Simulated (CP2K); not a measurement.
# Core excitations of fluoroethylene carbonate, part 2 of 2

Aim: the absorption lines of gas-phase fluoroethylene carbonate (F K edge), atom by atom, and how they depend on functional, basis and the core-level correction.

CP2K 2026.2; core excitations of fluoroethylene carbonate by linear-response TDDFT with core-valence separation.

So far. Step 4 (GW2X correction, F K edge): Against PBEh(45%) in aug-cc-pVDZ, the leading line moves by +6.26 eV, to 689.34 eV. Step 5 (Another functional, F K edge): Against PBEh(45%) in aug-cc-pVDZ, the leading line moves by -20.95 eV, to 662.13 eV; the strength of F1's goes from 0.0362 to 0.0059, so the two may not be the same state. The next line of F1 over the strength cut lies 1.78 eV higher, against 1.35.

## 6. Another basis, F K edge

Level of this step: core excitations by linear-response TDDFT with core-valence separation, all-electron GAPW, PBEh(45%) (CP2K).

Changed: basis from aug-cc-pVDZ to 6-311G**.

Contents of run.inp:

```
&GLOBAL
  PROJECT mol
  RUN_TYPE ENERGY
  PRINT_LEVEL LOW
  PREFERRED_DIAG_LIBRARY SCALAPACK
&END GLOBAL
&FORCE_EVAL
  &DFT
    BASIS_SET_FILE_NAME EMSL_BASIS_SETS
    POTENTIAL_FILE_NAME POTENTIAL
    AUTO_BASIS RI_XAS MEDIUM
    CHARGE 0
    &MGRID
      CUTOFF 300
      REL_CUTOFF 50
      NGRIDS 5
    &END MGRID
    &QS
      METHOD GAPW
    &END QS
    &POISSON
      PERIODIC NONE
      PSOLVER WAVELET
    &END POISSON
    &SCF
      SCF_GUESS ATOMIC
      EPS_SCF 1.0E-07
      MAX_SCF 60
    &END SCF
    &XC
      &XC_FUNCTIONAL
        &HYB_GGA_XC_PBEH
          _BETA 0.45
        &END HYB_GGA_XC_PBEH
      &END XC_FUNCTIONAL
      &HF
        FRACTION 0.45
        &MEMORY
          MAX_MEMORY 3600
        &END MEMORY
      &END HF
    &END XC
    &XAS_TDP
      &DONOR_STATES
        DEFINE_EXCITED BY_INDEX
        ATOM_LIST 1
        STATE_TYPES 1s
        N_SEARCH 7
        LOCALIZE
      &END DONOR_STATES
      TAMM_DANCOFF T
      N_EXCITED 30
      GRID F 150 200
      &KERNEL
        RI_REGION 3
        &XC_FUNCTIONAL
          &HYB_GGA_XC_PBEH
            _BETA 0.45
          &END HYB_GGA_XC_PBEH
        &END XC_FUNCTIONAL
        &EXACT_EXCHANGE
          FRACTION 0.45
        &END EXACT_EXCHANGE
      &END KERNEL
    &END XAS_TDP
    &LOCALIZE
    &END LOCALIZE
  &END DFT
  &SUBSYS
    &CELL
      ABC 13 13 13
      PERIODIC NONE
    &END CELL
    &TOPOLOGY
      &CENTER_COORDINATES
      &END CENTER_COORDINATES
    &END TOPOLOGY
    &COORD
      F    -1.136065    1.174984   -1.060593
      C    -0.581248    0.762982    0.160665
      C    -0.624768   -0.756849    0.243516
      O     0.636653   -1.141284   -0.348794
      C     1.472815   -0.060476   -0.344932
      O     2.613026   -0.066869   -0.706824
      O     0.800206    1.063495    0.158791
      H    -1.075340    1.322414    0.962363
      H    -1.441963   -1.183612   -0.346169
      H    -0.663317   -1.114785    1.281977
    &END COORD
    &KIND F
      BASIS_SET 6-311G**
      POTENTIAL ALL
    &END KIND
    &KIND C
      BASIS_SET 6-311G**
      POTENTIAL ALL
    &END KIND
    &KIND O
      BASIS_SET 6-311G**
      POTENTIAL ALL
    &END KIND
    &KIND H
      BASIS_SET 6-311G**
      POTENTIAL ALL
    &END KIND
  &END SUBSYS
&END FORCE_EVAL
```

The run is started by

```
> OMP_NUM_THREADS=2 cp2k.psmp -i run.inp -o run.out
```

Numbers of over 12 decimals in the logs are rounded to 6 here.

Output:

```text
 [... SCF ...]
 Total energy:                                              -441.302784
 [...]
  # Start of calculations for donor state of type 1s for atom   1 of kind F
    The following localized MO(s) have been associated with the donor state(s)
    based on the overlap with the components of a minimal STO basis:
                                             Spin   MO index     overlap(sum)
                                                1          1          0.99927
    The next best overlap for spin 1 is 0.00000 for MO with index    1
    Mulliken population analysis retricted to the associated MO(s) yields:
                                                  Spin  MO index     charge
                                                     1         1      1.000
    Calculations done:
    First singlet XAS excitation energy (eV):                682.323870
  !===========================================================================!
  !     End of TDDFPT driven X-rays absorption spectroscopy calculations      !
  !===========================================================================!
 ENERGY| Total FORCE_EVAL ( QS ) energy [hartree]           -441.302784
```

Elapsed: 35 s, on 2 threads of Arm Neoverse V2, shared host; peak memory 1.4 GiB.

Against PBEh(45%) in aug-cc-pVDZ, the leading line moves by -0.76 eV, to 682.32 eV; the strength of F1's goes from 0.0362 to 0.0401. The next line of F1 over the strength cut lies 2.33 eV higher, against 1.35.

```
            atom  energy (eV)  states  strength, one atom
F1 (bonded to C)       682.32       1              0.0401
                       684.65       1              0.0026
                       684.82       1              0.0018
                       685.07       1              0.0034
```

## 7. A changed run, F K edge

In this try the input is made faulty on purpose, to show what that does.

Contents of run.inp:

```
&GLOBAL
  PROJECT mol
  RUN_TYPE ENERGY
  PRINT_LEVEL LOW
  PREFERRED_DIAG_LIBRARY SCALAPACK
&END GLOBAL
&FORCE_EVAL
  &DFT
    BASIS_SET_FILE_NAME EMSL_BASIS_SETS
    POTENTIAL_FILE_NAME POTENTIAL
    AUTO_BASIS RI_XAS MEDIUM
    CHARGE 0
    &MGRID
      CUTOFF 300
      REL_CUTOFF 50
      NGRIDS 5
    &END MGRID
    &QS
      METHOD GAPW
    &END QS
    &POISSON
      PERIODIC NONE
      PSOLVER WAVELET
    &END POISSON
    &SCF
      SCF_GUESS RESTART
      EPS_SCF 1.0E-07
      MAX_SCF 60
    &END SCF
    &XC
      &XC_FUNCTIONAL
        &HYB_GGA_XC_PBEH
          _BETA 0.45
        &END HYB_GGA_XC_PBEH
      &END XC_FUNCTIONAL
      &HF
        FRACTION 0.45
        &MEMORY
          MAX_MEMORY 3600
        &END MEMORY
      &END HF
    &END XC
    &XAS_TDP
      &DONOR_STATES
        DEFINE_EXCITED BY_INDEX
        ATOM_LIST 1
        STATE_TYPES 1s
        N_SEARCH 7
        LOCALIZE
      &END DONOR_STATES
      TAMM_DANCOFF T
      N_EXCITED 30
      GRID F 150 200
      &KERNEL
        RI_REGION 3
        &XC_FUNCTIONAL
          &HYB_GGA_XC_PBEH
            _BETA 0.45
          &END HYB_GGA_XC_PBEH
        &END XC_FUNCTIONAL
      &END KERNEL
    &END XAS_TDP
    &LOCALIZE
    &END LOCALIZE
  &END DFT
  &SUBSYS
    &CELL
      ABC 13 13 13
      PERIODIC NONE
    &END CELL
    &TOPOLOGY
      &CENTER_COORDINATES
      &END CENTER_COORDINATES
    &END TOPOLOGY
    &COORD
      F    -1.136065    1.174984   -1.060593
      C    -0.581248    0.762982    0.160665
      C    -0.624768   -0.756849    0.243516
      O     0.636653   -1.141284   -0.348794
      C     1.472815   -0.060476   -0.344932
      O     2.613026   -0.066869   -0.706824
      O     0.800206    1.063495    0.158791
      H    -1.075340    1.322414    0.962363
      H    -1.441963   -1.183612   -0.346169
      H    -0.663317   -1.114785    1.281977
    &END COORD
    &KIND F
      BASIS_SET aug-cc-pVDZ
      POTENTIAL ALL
    &END KIND
    &KIND C
      BASIS_SET aug-cc-pVDZ
      POTENTIAL ALL
    &END KIND
    &KIND O
      BASIS_SET aug-cc-pVDZ
      POTENTIAL ALL
    &END KIND
    &KIND H
      BASIS_SET aug-cc-pVDZ
      POTENTIAL ALL
    &END KIND
  &END SUBSYS
&END FORCE_EVAL
```

Output:

```text
 [... SCF ...]
 Total energy:                                              -441.257337
 [...]
  # Start of calculations for donor state of type 1s for atom   1 of kind F
    The following localized MO(s) have been associated with the donor state(s)
    based on the overlap with the components of a minimal STO basis:
                                             Spin   MO index     overlap(sum)
                                                1          1          0.99786
    The next best overlap for spin 1 is 0.00000 for MO with index    1
    Mulliken population analysis retricted to the associated MO(s) yields:
                                                  Spin  MO index     charge
                                                     1         1      0.998
    Calculations done:
    First singlet XAS excitation energy (eV):                686.411603
  !===========================================================================!
  !     End of TDDFPT driven X-rays absorption spectroscopy calculations      !
  !===========================================================================!
 ENERGY| Total FORCE_EVAL ( QS ) energy [hartree]           -441.257337
```

Run time: 19 s. Hardware: 2 threads; peak memory 1.9 GiB.

The input has a fault: exact exchange is left out of the kernel though the ground state has it. Against PBEh(45%) in aug-cc-pVDZ, the leading line moves by +7.60 eV, to 690.68 eV; the strength of F1's goes from 0.0362 to 0.0053, so the two may not be the same state. The next line of F1 over the strength cut lies 0.53 eV higher, against 1.35.

Exact exchange in the kernel carries most of the electron–hole attraction. Without it the lines fall back towards bare orbital-energy differences, higher up and mixed.

```
            atom  energy (eV)  states  strength, one atom
F1 (bonded to C)       690.68       1              0.0053
                       691.21       1              0.0049
                       692.39       1              0.0024
                       692.90       1              0.0024
```

## 8. The F K edge level by level

```
           level  exact exchange (%)  F1 (eV)
             PBE                   0   662.13
       PBEh(45%)                  45   683.08
PBEh(45%) + GW2X                  45   689.34
```

Leading lines.

## 9. Results

```json
{
  "F 1s ionisation energy, PBEh(45%) + GW2X": "F1 692.71 eV",
  "F K edge, leading lines, PBEh(45%) + GW2X": "F1 689.34 eV"
}
```

In words: At the F K edge the leading line of F1 moves from 662.1 eV (PBE) to 683.1 eV (PBEh(45%)); with GW2X it lies at 689.3 eV (PBEh(45%)). Lines are vertical, at one geometry, with no vibrational structure. GW2X ionisation energies and lines can be off by 1 to 2 eV either way, and a good line position may hide errors that cancel. These values hold no scalar relativity, about 0.7 eV for F 1s. Rydberg lines, and the discretised continuum above threshold, depend on the basis and the box.

[Banner, clock and machine lines of the logs are left out without a mark of their own.]

[Logs are printed without paths, hosts, clocks, repeated set-up lines and the standing remarks that a program may print on its own settings, such as how far it seeks lower states.]

[Hosts, paths, dates, database ids (printed as entryN), source tags and the programs' standing remarks are cut or masked in the printed files.]
